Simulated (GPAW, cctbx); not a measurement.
## Reading charge transfer from structure factors

Mn3SnN, Pm-3m (no. 221), a = 3.8811 Å, b = 3.8811 Å, c = 3.8811 Å, α = 90.00°, β = 90.00°, γ = 90.00°.

```
atom  mult.    x    y    z
 Sn1      1    0    0    0
 Mn1      3    0  1/2  1/2
  N1      1  1/2  1/2  1/2
```

The structure was built from the perovskite structure type, with a starting volume within about 10 % of a database entry's, and then relaxed; it need not be the stable form.

Absolute values of the static structure factors of the conventional cell from DFT (PBE, GPAW) against free spherical atoms, in electrons:

| hkl | d (Å) | free atoms | crystal |
| --- | --- | --- | --- |
| 010 | 3.881 | 17.38 | 17.04 |
| 011 | 2.744 | 26.62 | 26.61 |
| 111 | 2.241 | 89.21 | 88.97 |
| 020 | 1.940 | 91.83 | 91.85 |
| 021 | 1.736 | 15.95 | 15.86 |
| 121 | 1.585 | 21.76 | 21.89 |
| 022 | 1.372 | 76.03 | 76.00 |
| 122 | 1.294 | 14.75 | 14.79 |
| 030 | 1.294 | 14.75 | 14.88 |
| 031 | 1.227 | 19.20 | 19.15 |

**Question.** Which way does charge move, and which reflections show it best?

Project each element's phase sum on the total phase. |F| rises if density moves to atoms that scatter in phase and falls if it moves to atoms that scatter against it; the rule is for low angles, since changes of shape take over beyond. Where all elements are in phase the terms compete, and the compactness of the donor's and the acceptor's density matters too.

| hkl | Sn in phase | Mn in phase | N in phase | change (e) | (%) |
| --- | --- | --- | --- | --- | --- |
| 010 | +1.0 | -1.0 | -1.0 | -0.34 | -2.0 |
| 011 | +1.0 | -1.0 | +1.0 | -0.02 | -0.1 |
| 111 | +1.0 | +3.0 | -1.0 | -0.24 | -0.3 |
| 020 | +1.0 | +3.0 | +1.0 | +0.03 | 0.0 |
| 021 | +1.0 | -1.0 | -1.0 | -0.09 | -0.6 |
| 121 | +1.0 | -1.0 | +1.0 | +0.13 | +0.6 |
| 022 | +1.0 | +3.0 | +1.0 | -0.03 | 0.0 |
| 122 | +1.0 | -1.0 | -1.0 | +0.04 | +0.3 |

Low-angle reflections that set elements apart and change by more than 0.05 e: 010, 111 and 021 (011 hardly moves and tells little). The signs fit a gain of density on N and a loss on Sn. The best witness is 010, -2.0 %, where N enters with -1.0. The real-space density agrees: Voronoi charges Sn +0.29, Mn 0.00, N -0.28 e. The shortest bond, Mn–N, has Δρ = +0.05 e/Å³ at its midpoint, low for a shared bond; with the charge transfer this is a polar contact. Limits: a ferromagnetic start is the only order tried, and the real ground state may be antiferromagnetic or insulating; no Hubbard U on Mn.

Run times and hardware (Mn3SnN), on shared hosts:

| program | run | level | atoms | k-mesh | cutoff | hardware | wall time |
| --- | --- | --- | --- | --- | --- | --- | --- |
| GPAW | relaxation | PBE, spin-polarised | 5 | 5×5×5 | 900 eV | 4 MPI ranks of Intel Xeon Platinum 8488C (Sapphire Rapids) | 2.6 min |
| GPAW | SCF and density | PBE, spin-polarised | 5 | 6×6×6 | 550 eV | 4 MPI ranks of Intel Xeon Platinum 8488C (Sapphire Rapids) | 33 s |
| cctbx | structure factors | – | – | – | – | 1 thread of Intel Xeon Platinum 8488C (Sapphire Rapids) | 0.28 s |

Each time is that of one step. Some steps read the files of earlier runs, which need not all be listed here.

[Outputs are excerpts: Python notices, other lines and further rows are left out; steps that failed or that the build refused (PBEsol, TPSS) are not shown.]

[Logs are printed without paths, hosts, clocks, repeated set-up lines and the standing remarks that a program may print on its own settings, such as how far it seeks lower states.]
